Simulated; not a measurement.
# Generalised stacking fault on (111) (glide set) of a Ge-Sn solid solution (48 atoms): cost and accuracy of settings, part 2 of 3

Aim: see how far forces, energy and pressure of generalised stacking fault on (111) (glide set) of a Ge-Sn solid solution (48 atoms) move when the settings change, and what each change costs. A setting counts as converged where the r.m.s. difference of forces stays under 1 % of the r.m.s. force.

Kohn-Sham DFT, PBE, PAW (set soft_2), plane waves.

The cell: 34 Ge and 14 Sn. The host structure and its lattice constant were typed by rule, without a check against the phase diagram.

So far. Step 4 (Functional PBEsol): Forces differ from the reference by 40 meV/Å r.m.s., 3.8 % of their size; the pressure by -2.8 GPa. Step 5 (Support functions medium): Forces differ from the reference by 0.42 meV/Å r.m.s., 0.039 % of their size, well within a tolerance of 1 %; the energy by -1.4 meV/atom.

## 6. Γ point alone

Dropping to Γ tests how far the cell itself samples the zone.

This step: Kohn-Sham DFT, PBE, PAW (set soft_2), plane waves.

Contents of input.yaml:

```yaml
crystal:
  lattice:
    - [8.33424, 0.0, 0.0]
    - [0.0, 7.21767, 0.0]
    - [3.81983, 0.0, 20.51464]
  atoms:
    [... the 48 atom lines of step 2 ...]
kpoints:
  mp_grid: { grid: [1, 1, 1] }
hamiltonian:
  xc: pbe
scf:
  occupations: { method: gaussian, width: 0.05 }
output:
  forces: true
  stress: true
  populations: true
  dos:
    method: { smearing: { sigma: 0.15 } }
    de: 0.1
    projected: { site_lists: { Ge: [Ge], Sn: [Sn] } }
  eigenvalues: true
```

Launch:

```console
dft run input.yaml --threads 4 --pin off --max-ram 8192MiB --backend cpu --events-out ev --progress --plain --runs-dir out
```

Numbers of over 12 decimals in the logs are rounded to 6 here.

Output:

```text
[...]
Crystal: 48 atoms, lattice volume = 1234.033 Å³
Basis set: ecut = 420 eV, 24073 PW (Γ), exchange–correlation on 120×100×288 points (8 copies of the dense FFT grid, shifted against one another)
Bands: 404, of which v1, the nominal top of the filled ones, is band 336 counted from 1 (335 counted from 0)
Symmetry: 1 space group operations
[...]
k-points: 1
[...]
SCF iter   1: F=—  HF=-230345.838925 eV  |F-HF|=—  |Δ(HF+E_count)|=         —  Δρ=6.49e-3  dr2=2.52e0  ethr=1.77e-3  ⟨swp⟩=6.0  Hψ=1719  notcnv=0  defer=14
[...]
SCF iter  12: F=-230345.633451 eV  HF=-230345.633451 eV  |F-HF|=1.05e-8  |Δ(HF+E_count)|=   2.85e-9  Δρ=5.98e-7  dr2=1.40e-8  ethr=1.49e-11  ⟨swp⟩=11.0  Hψ=2029  notcnv=0
SCF 1 converged in 12 iterations: F = -230345.633451 eV  dr2 = 1.40e-8
[...]
SCF converged after 12 iterations
Free energy (F): -230345.633451 eV
[...]
Internal energy: -230345.573761 eV  (E = F + TS)
E sigma→0 (E₀):  -230345.603606 eV
Entropy (-TS):   -0.059690 eV (-1.244 meV/atom)
Fermi energy:    8.479034 eV
[...]
--- Forces (eV/Å), atoms counted from 1 ---
  atom   1  Ge     1.58366170    -0.82274076    -0.30521249
  atom   2  Sn     1.48469880    -0.53346853    -1.47855654
  atom   3  Sn    -1.83296523     0.51341221     1.32978074
  atom   4  Ge     0.82192053     0.58099635     0.64788690
  atom   5  Sn     2.64261570    -0.02752843     1.81375778
  atom   6  Ge    -1.13851464     0.85643470     0.24314306
  atom   7  Ge     1.26433412    -0.79894366     0.92038507
  atom   8  Ge    -1.07253811    -0.45127534    -1.19329644
  atom   9  Ge     3.61092207    -2.28396118     2.18914459
  atom  10  Ge    -0.84486338    -0.68985481    -1.26091108
  atom  11  Sn    -1.35811492    -0.94777329     1.03806333
  atom  12  Ge     1.00881849    -0.44890226     0.09841935
  atom  13  Sn     0.26588947    -0.11020396    -1.52561746
  atom  14  Sn     0.04898947     0.16689234     1.38641290
[...]
atom  47  Ge    -0.03615800    -0.05543727     0.30377699
  atom  48  Ge    -1.76771219     0.84242999    -0.94872547
  max |Σ_I F_I| component: 1.20e-5 eV/Å
--- Stress (GPa, compression-positive) ---
       15.216282      -1.313926       1.267498
       -1.313926       2.704397      -1.528646
        1.267498      -1.528646       6.454357
  P = ⅓ Tr σ = 8.1250 GPa (81.250 kbar)
--- Band table (eV) ---
[...]
--- Löwdin populations: 48 sites ---
  site symbol       q [e]
     0     Ge     14.0435
     1     Sn     13.8370
     2     Sn     13.8013
[...]
47     Ge     13.9648
  spilling = 0.001713 (of n_electrons = 672.000000)
```

Run time: 25 s. Hardware: 4 threads of Arm Neoverse V1, shared host; peak memory 1.7 GiB.

Forces differ from the reference by 257 meV/Å r.m.s., 24 % of their size, far over a tolerance of 1 %; the energy by +269 meV/atom and the pressure by +2.3 GPa. The setting is coarser than the default on purpose.

## 7. Support functions low

The level low is asked for. Here it resolves to the same grid and radius as in the run with support functions medium, so the basis is not new.

This step: Kohn-Sham DFT, PBE, PAW (set soft_2), localised support functions (low).

input.yaml, the sections that differ from step 6:

```yaml
kpoints:
  mp_grid: { grid: [2, 2, 1] }
scf:
  occupations: { method: gaussian, width: 0.05 }
  eigensolver: { kind: { support_functions: { accuracy: low } } }
  mixing: { beta: 0.4 }
  max_iter: 150
output:
  forces: true
  stress: true
# crystal, hamiltonian: as in step 6
```

Output:

```text
[...]
Crystal: 48 atoms, lattice volume = 1234.033 Å³
Basis set: ecut = 420 eV, 24073 PW (Γ), exchange–correlation on 120×100×288 points (8 copies of the dense FFT grid, shifted against one another)
Bands: 404, of which v1, the nominal top of the filled ones, is band 336 counted from 1 (335 counted from 0)
Symmetry: 1 space group operations
k-points: 4
[...]
Eigensolver: Support functions (low, 48×36×96 points, laid for a spacing of at most 0.228497 Å, radius 4.405853 Å, 2 species' potentials softened for the grid, 2 wholly corrected for its errors in the mean over positions, 2 with the egg-box correction, energy correction by stochastic trace)
[...]
SCF iter   1: F=—  HF=-230330.527262 eV  |F-HF|=—  |Δ(HF+E_count)|=         —  Δρ=2.87e-2  dr2=7.95e0  ethr=1.00e-1
[...]
SCF iter  10: F=—  HF=-230358.584391 eV  |F-HF|=—  |Δ(HF+E_count)|=   1.72e-3  Δρ=3.56e-5  dr2=1.45e-5  ethr=1.14e-8  κ⁻¹=4.4e-7(r=7)
SCF iter  11: F=-230358.585647 eV  HF=-230358.585638 eV  |F-HF|=8.82e-6  |Δ(HF+E_count)|=   1.25e-3  Δρ=2.06e-5  dr2=3.96e-6  ethr=2.16e-9
SCF 1 converged in 11 iterations: F = -230358.603519 eV  dr2 = 3.96e-6
[...]
SCF converged after 11 iterations
[...]
Free energy (F): -230358.603519 eV
[...]
Internal energy: -230358.589967 eV  (E = F + TS)
E sigma→0 (E₀):  -230358.596743 eV
Entropy (-TS):   -0.013552 eV (-0.282 meV/atom)
Fermi energy:    8.440878 eV
[...]
Σ components = -230358.603519   (vs F -230358.603519, Δ=0.00e0)
--- Forces (eV/Å), atoms counted from 1 ---
  atom   1  Ge     2.07420959    -0.67855235    -0.87776444
  atom   2  Sn     1.35887784    -0.65453689    -1.19435161
  atom   3  Sn    -1.66456694     0.67464018     1.00105639
  atom   4  Ge     0.80834390     0.46025162     0.90392973
[...]
atom  48  Ge    -2.17515485     0.68928546    -0.29099491
  max |Σ_I F_I| component: 3.35e-3 eV/Å
--- Stress (GPa, compression-positive) ---
        6.825189      -1.172048       1.347282
       -1.172049       4.986107      -0.607688
        1.347282      -0.607689       5.702262
  P = ⅓ Tr σ = 5.8379 GPa (58.379 kbar)
--- Band table (eV) ---
[...]
```

It took 2.5 min on 4 threads; peak memory 2.6 GiB; 9.5 min of CPU time.

Keys that differ from the reference: support_functions.accuracy = "low", scf.max_iter = 150 and scf.mixing.beta = 0.4.

Forces differ from the reference by 0.43 meV/Å r.m.s., 0.041 % of their size, well within a tolerance of 1 %; the energy by -1.4 meV/atom.

## 8. Functional revPBE

This functional strengthens the gradient correction of exchange, which tends to weaken binding against PBE.

This step: Kohn-Sham DFT, revPBE, PAW (set soft_2), plane waves.

input.yaml, the sections that differ from step 7:

```yaml
hamiltonian:
  xc: revpbe
scf:
  occupations: { method: gaussian, width: 0.05 }
output:
  forces: true
  stress: true
  populations: true
  dos:
    method: { smearing: { sigma: 0.1 } }
    de: 0.1
    projected: { site_lists: { Ge: [Ge], Sn: [Sn] } }
  eigenvalues: true
# crystal, kpoints: as in step 7
```

Output:

```text
[...]
Crystal: 48 atoms, lattice volume = 1234.033 Å³
Basis set: ecut = 420 eV, 24073 PW (Γ), exchange–correlation on 120×100×288 points (8 copies of the dense FFT grid, shifted against one another)
Bands: 404, of which v1, the nominal top of the filled ones, is band 336 counted from 1 (335 counted from 0)
Symmetry: 1 space group operations
[...]
k-points: 4
[...]
SCF iter   1: F=—  HF=-230582.227311 eV  |F-HF|=—  |Δ(HF+E_count)|=         —  Δρ=1.95e-3  dr2=6.37e-2  ethr=1.77e-3  ⟨swp⟩=6.0  Hψ=6867  notcnv=0  defer=62
[...]
SCF iter   7: F=—  HF=-230582.213954 eV  |F-HF|=—  |Δ(HF+E_count)|=   1.65e-6  Δρ=2.72e-6  dr2=1.30e-7  ethr=2.43e-10  ⟨swp⟩=2.0  Hψ=2712  notcnv=0  defer=239
SCF iter   8: F=-230582.213954 eV  HF=-230582.213954 eV  |F-HF|=1.16e-9  |Δ(HF+E_count)|=   2.17e-7  Δρ=9.44e-7  dr2=2.07e-8  ethr=1.49e-11  ⟨swp⟩=11.2  Hψ=8195  notcnv=0
SCF 1 converged in 8 iterations: F = -230582.213954 eV  dr2 = 2.07e-8
[...]
SCF converged after 8 iterations
Free energy (F): -230582.213954 eV
[...]
Internal energy: -230582.200821 eV  (E = F + TS)
E sigma→0 (E₀):  -230582.207388 eV
Entropy (-TS):   -0.013133 eV (-0.274 meV/atom)
Fermi energy:    8.545840 eV
[...]
Σ components = -230582.213954   (vs F -230582.213954, Δ=0.00e0)
--- Forces (eV/Å), atoms counted from 1 ---
  atom   1  Ge     2.11817340    -0.71864005    -0.88600894
  atom   2  Sn     1.38345385    -0.64779733    -1.21008361
  atom   3  Sn    -1.68973355     0.67147225     1.01496012
  atom   4  Ge     0.82938625     0.48855937     0.91965611
[...]
atom  48  Ge    -2.22199807     0.73331090    -0.29885036
  max |Σ_I F_I| component: 1.99e-5 eV/Å
--- Stress (GPa, compression-positive) ---
        7.921998      -1.235574       1.359710
       -1.235574       6.252293      -0.540010
        1.359710      -0.540010       6.857412
  P = ⅓ Tr σ = 7.0106 GPa (70.106 kbar)
--- Band table (eV) ---
[...]
--- Löwdin populations: 48 sites ---
  site symbol       q [e]
     0     Ge     14.0460
     1     Sn     13.8305
     2     Sn     13.8185
[...]
47     Ge     13.9786
  spilling = 0.001692 (of n_electrons = 672.000000)
```

Elapsed: 1.8 min, on 4 threads; peak memory 5.4 GiB.

Forces differ from the reference by 23 meV/Å r.m.s., 2.2 % of their size; the pressure by +1.2 GPa.

## 9. Dispersion D3(BJ)

Semilocal functionals miss long-range dispersion, so a term for it is added. Such a term doesn't depend on the density, so the levels stay.

This step: Kohn-Sham DFT, PBE+D3(BJ), PAW (set soft_2), plane waves.

Edit input.yaml of step 8 so:

```diff
@@ -10,3 +10,4 @@
 hamiltonian:
-  xc: revpbe
+  xc: pbe
+  dispersion: d3bj
 scf:
@@ -18,3 +19,3 @@
   dos:
-    method: { smearing: { sigma: 0.1 } }
+    method: { smearing: { sigma: 0.08 } }
     de: 0.1
```

Output:

```text
[...]
Crystal: 48 atoms, lattice volume = 1234.033 Å³
Basis set: ecut = 420 eV, 24073 PW (Γ), exchange–correlation on 120×100×288 points (8 copies of the dense FFT grid, shifted against one another)
Bands: 404, of which v1, the nominal top of the filled ones, is band 336 counted from 1 (335 counted from 0)
Symmetry: 1 space group operations
[...]
k-points: 4
[...]
SCF iter   1: F=—  HF=-230373.150391 eV  |F-HF|=—  |Δ(HF+E_count)|=         —  Δρ=1.74e-3  dr2=5.60e-2  ethr=1.77e-3  ⟨swp⟩=6.0  Hψ=6847  notcnv=0  defer=64
[...]
SCF iter   7: F=—  HF=-230373.145298 eV  |F-HF|=—  |Δ(HF+E_count)|=   7.41e-7  Δρ=2.54e-6  dr2=1.46e-7  ethr=2.46e-10  ⟨swp⟩=2.0  Hψ=2043  notcnv=0  defer=239
SCF iter   8: F=-230373.145298 eV  HF=-230373.145298 eV  |F-HF|=9.34e-9  |Δ(HF+E_count)|=   1.46e-7  Δρ=8.11e-7  dr2=2.07e-8  ethr=1.49e-11  ⟨swp⟩=11.2  Hψ=8199  notcnv=0
SCF 1 converged in 8 iterations: F = -230373.145298 eV  dr2 = 2.07e-8
[...]
SCF converged after 8 iterations
Free energy (F): -230373.145298 eV
[...]
Internal energy: -230373.131691 eV  (E = F + TS)
E sigma→0 (E₀):  -230373.138495 eV
Entropy (-TS):   -0.013607 eV (-0.283 meV/atom)
Fermi energy:    8.440928 eV
[...]
Σ components = -230373.145298   (vs F -230373.145298, Δ=0.00e0)
--- Forces (eV/Å), atoms counted from 1 ---
  atom   1  Ge     1.83163674    -0.64186756    -0.72931537
  atom   2  Sn     1.35618789    -0.65363726    -1.17159642
  atom   3  Sn    -1.66160520     0.67502104     1.00735420
  atom   4  Ge     0.79317552     0.45689876     0.89266424
[...]
atom  48  Ge    -1.86491699     0.69109199    -0.39757634
  max |Σ_I F_I| component: 2.14e-5 eV/Å
--- Stress (GPa, compression-positive) ---
        5.158599      -1.104612       1.279279
       -1.104612       3.292562      -0.596934
        1.279279      -0.596934       3.983359
  P = ⅓ Tr σ = 4.1448 GPa (41.448 kbar)
--- Band table (eV) ---
[...]
--- Löwdin populations: 48 sites ---
  site symbol       q [e]
     0     Ge     14.0467
     1     Sn     13.8316
     2     Sn     13.8195
[...]
47     Ge     13.9802
  spilling = 0.001647 (of n_electrons = 672.000000)
```

Run time: 1.7 min. Hardware: 4 threads; peak memory 5.4 GiB; 6.8 min of CPU time.

Forces differ from the reference by 53 meV/Å r.m.s., 5.0 % of their size; the pressure by -1.7 GPa.

## 10. Spin polarised

Spin is switched on, but no starting moments are typed.

This step: Kohn-Sham DFT, PBE, PAW (set soft_2), plane waves.

input.yaml, the sections that differ from step 9:

```yaml
hamiltonian:
  xc: pbe
scf:
  occupations: { method: gaussian, width: 0.05 }
  lower_state_search: "off"
output:
  forces: true
  stress: true
  populations: intrinsic
  dos:
    method: { smearing: { sigma: 0.1 } }
    de: 0.1
    projected: { site_lists: { Ge: [Ge], Sn: [Sn] } }
  eigenvalues: true
magnetization:
  spin_polarized: true
# crystal, kpoints: as in step 9
```

Output:

```text
[...]
Crystal: 48 atoms, lattice volume = 1234.033 Å³
Basis set: ecut = 420 eV, 24073 PW (Γ), exchange–correlation on 120×100×288 points (8 copies of the dense FFT grid, shifted against one another)
Bands: 404, of which v1, the nominal top of the filled ones, is band 336 counted from 1 (335 counted from 0)
Symmetry: 1 space group operations
[...]
k-points: 4
[...]
iter 1 solved again at ethr=1.66e-3 eV; its pass at ethr=3.10e-3 eV (dr2=1.12e1 eV) is discarded
SCF iter   1: F=—  HF=-230359.687359 eV  |F-HF|=—  |Δ(HF+E_count)|=         —  Δρ=1.51e-2 (↑1.51e-2 ↓1.51e-2)  dr2=1.12e1  dr2_m=0.00e0  M=0.000 μB ∫|m|=0.000 μB  β_m=0.30  ethr=1.66e-3  ⟨swp⟩=2.2  Hψ=8742  notcnv=0
[...]
spin=Collinear: Kerker preconditioning applied to the charge; magnetization (m = ρ↑ − ρ↓) channel mixes plain (no charge-response kernel on spin).
SCF iter   2: F=—  HF=-230359.352061 eV  |F-HF|=—  |Δ(HF+E_count)|=   3.35e-1  Δρ=1.20e-2 (↑1.20e-2 ↓1.20e-2)  dr2=7.72e0  dr2_m=0.00e0  M=0.000 μB ∫|m|=0.000 μB  β_m=0.63  ethr=1.66e-3  ⟨swp⟩=1.0  Hψ=1616  notcnv=0
SCF iter   3: F=—  HF=-230337.098114 eV  |F-HF|=—  |Δ(HF+E_count)|=    2.23e1  Δρ=1.08e-2 (↑1.08e-2 ↓1.07e-2)  dr2=4.26e0  dr2_m=1.20e0  M=21.793 μB ∫|m|=21.800 μB  ethr=1.15e-3  ⟨swp⟩=2.8  Hψ=1890  notcnv=0
[...]
SCF iter  16: F=—  HF=-230358.538294 eV  |F-HF|=—  |Δ(HF+E_count)|=   7.16e-8  Δρ=8.23e-7 (↑8.23e-7 ↓8.23e-7)  dr2=2.95e-7  dr2_m=0.00e0  M=0.000 μB ∫|m|=0.000 μB  β_m=0.95  ethr=1.89e-10  ⟨swp⟩=2.0  Hψ=1749  notcnv=0  defer=238
SCF iter  17: F=-230358.538294 eV  HF=-230358.538294 eV  |F-HF|=3.19e-8  |Δ(HF+E_count)|=  2.91e-11  Δρ=4.40e-7 (↑4.40e-7 ↓4.40e-7)  dr2=4.58e-8  dr2_m=0.00e0  M=0.000 μB ∫|m|=0.000 μB  ethr=1.49e-11  ⟨swp⟩=12.0  Hψ=7799  notcnv=0
SCF 1 converged in 17 iterations: F = -230358.538294 eV  dr2 = 4.58e-8
[...]
SCF converged after 17 iterations
Magnetization: 0.0000 μB (336.0000 up, 336.0000 down)
Absolute magnetization: 0.0000 μB (∫|ρ↑−ρ↓|)
[...]
Per-site moments (μB) at R_I (Å): [(0.0, 0.962619), (0.0, 1.049260), (0.0, 1.047824), (0.0, 1.047824), (0.0, 0.958715), (0.0, 1.042062), (0.0, 1.038242), (0.0, 1.046810), [...]
Free energy (F): -230358.538294 eV
[...]
Internal energy: -230358.524687 eV  (E = F + TS)
E sigma→0 (E₀):  -230358.531491 eV
Entropy (-TS):   -0.013607 eV (-0.283 meV/atom)
Fermi energy:    8.440914 eV
[...]
Σ components = -230358.538294   (vs F -230358.538294, Δ=0.00e0)
--- Forces (eV/Å), atoms counted from 1 ---
  atom   1  Ge     2.07412464    -0.67867545    -0.87822173
  atom   2  Sn     1.35837990    -0.65450615    -1.19372926
  atom   3  Sn    -1.66386578     0.67469839     1.00024812
  atom   4  Ge     0.80849589     0.46077613     0.90461079
[...]
atom  48  Ge    -2.17510990     0.68950477    -0.29082180
  max |Σ_I F_I| component: 3.22e-5 eV/Å
--- Stress (GPa, compression-positive) ---
        6.824192      -1.172532       1.347742
       -1.172532       4.984925      -0.606538
        1.347742      -0.606538       5.699425
  P = ⅓ Tr σ = 5.8362 GPa (58.362 kbar)
--- Band table (eV; the first three rows and the last of 8) ---
[...]
--- intrinsic populations: 48 sites ---
  site symbol       q [e]    m [muB]
     0     Ge     14.0673     0.0000
     1     Sn     13.8641     0.0000
     2     Sn     13.8524     0.0000
[...]
47     Ge     13.9987     0.0000
  spilling = 0.000000 (of n_electrons = 672.000000)
```

Run time: 3 min. Hardware: 4 threads; peak memory 6.2 GiB; 12 min of CPU time.

The program notes that spin was on with no starting moments.

Keys that differ from the reference: magnetization.spin_polarized = true and scf.lower_state_search = "off".

Forces differ from the reference by 0.01 meV/Å r.m.s., 9.0e-4 % of their size. It took 3 min and 17 cycles; the reference's time can't be set against it, since the two runs asked for unlike analyses. The run ended on the unpolarised solution; from a start without moments that doesn't show that none is preferred.

Numbers from this run:

```yaml
free_energy: -230358.5383 eV
free_energy_per_atom: -4799.1362 eV/atom
scf_cycles: 17
pressure: 5.836 GPa
r_m_s_force_component: 1.059 eV/Å
longest_force: 4.834 eV/Å
fermi_energy: 8.441 eV
levels_partly_filled_by_over_2_per_cent: 6
```

Length of the force by element:

| element | coordination | atoms | mean length of the force (eV/Å) | spread | least | most |
| --- | --- | --- | --- | --- | --- | --- |
| Ge | all | 34 | 1.43 | 1.01 | 0.0675 | 4.83 |
| Sn | all | 14 | 1.83 | 0.836 | 0.094 | 3.33 |

Intrinsic-atomic-orbital charges by element:

| element | coordination | atoms | mean charge (e) | spread | least | most |
| --- | --- | --- | --- | --- | --- | --- |
| Ge | all | 34 | -0.0861 | 0.0625 | -0.234 | 0.0122 |
| Sn | all | 14 | 0.209 | 0.0539 | 0.126 | 0.305 |

Charge against the make-up of the first shell:

| Sn neighbours of Ge | atoms | mean charge (e) |
| --- | --- | --- |
| 0 | 7 | 0.005 |
| 1 | 16 | -0.075 |
| 2 | 9 | -0.144 |
| 3 | 2 | -0.229 |

States in the cell by windows of 1 eV, zero at the Fermi level; the larger projections on atomic orbitals stand beside the total:

| from (eV) | to (eV) | total up | total down | Ge p | Sn p | Ge s | Sn s |
| --- | --- | --- | --- | --- | --- | --- | --- |
| -14 | -13 | 0.0 | 0.0 | 0.0 | 0.0 | 0.0 | 0.0 |
| -13 | -12 | 0.3 | 0.3 | 0.0 | 0.0 | 0.3 | 0.2 |
| -12 | -11 | 4.7 | 4.7 | 1.2 | 0.7 | 5.4 | 2.1 |
| -11 | -10 | 8.4 | 8.4 | 2.7 | 1.5 | 9.5 | 2.9 |
| -10 | -9 | 9.0 | 9.0 | 3.4 | 1.7 | 9.7 | 3.1 |
| -9 | -8 | 3.1 | 3.1 | 1.4 | 0.7 | 3.0 | 1.0 |
| -8 | -7 | 9.5 | 9.5 | 5.4 | 2.7 | 8.2 | 2.5 |
| -7 | -6 | 5.7 | 5.7 | 3.6 | 1.6 | 4.1 | 2.0 |
| -6 | -5 | 3.3 | 3.3 | 2.3 | 0.9 | 2.1 | 1.2 |
| -5 | -4 | 3.9 | 3.9 | 3.5 | 1.7 | 1.7 | 0.9 |
| -4 | -3 | 15.1 | 15.1 | 19.9 | 7.8 | 1.5 | 0.8 |
| -3 | -2 | 16.1 | 16.1 | 23.2 | 7.8 | 0.6 | 0.3 |
| -2 | -1 | 13.3 | 13.3 | 19.3 | 6.4 | 0.5 | 0.2 |
| -1 | 0 | 3.7 | 3.7 | 4.9 | 1.7 | 0.6 | 0.2 |
| 0 | 1 | 5.4 | 5.4 | 4.8 | 2.0 | 3.0 | 0.6 |
| 1 | 2 | 13.4 | 13.4 | 13.0 | 4.8 | 5.4 | 1.8 |
| 2 | 3 | 14.1 | 14.1 | 14.3 | 5.0 | 3.9 | 2.4 |
| 3 | 4 | 15.6 | 15.6 | 17.9 | 6.4 | 1.8 | 1.1 |

Between -25 and -14 eV lie 480 more states.

The levels nearest the highest filled one (over half full), pooled over k-points and spins:

| level less the highest filled one (eV) | occupation |
| --- | --- |
| -0.126 | 1 |
| -0.126 | 1 |
| -0.0155 | 0.911 |
| -0.0155 | 0.911 |
| 0 | 0.818 |
| 0 | 0.818 |
| 0.0544 | 0.264 |
| 0.0544 | 0.264 |
| 0.120 | 0.006 |
| 0.120 | 0.006 |
| 0.279 | 0 |
| 0.279 | 0 |

[end of part 2 of 3]

[Logs are printed without paths, hosts, clocks, repeated set-up lines and the standing remarks that a program may print on its own settings, such as how far it seeks lower states.]

[Hosts, paths, dates, database ids (printed as entryN), source tags and the programs' standing remarks are cut or masked in the printed files.]
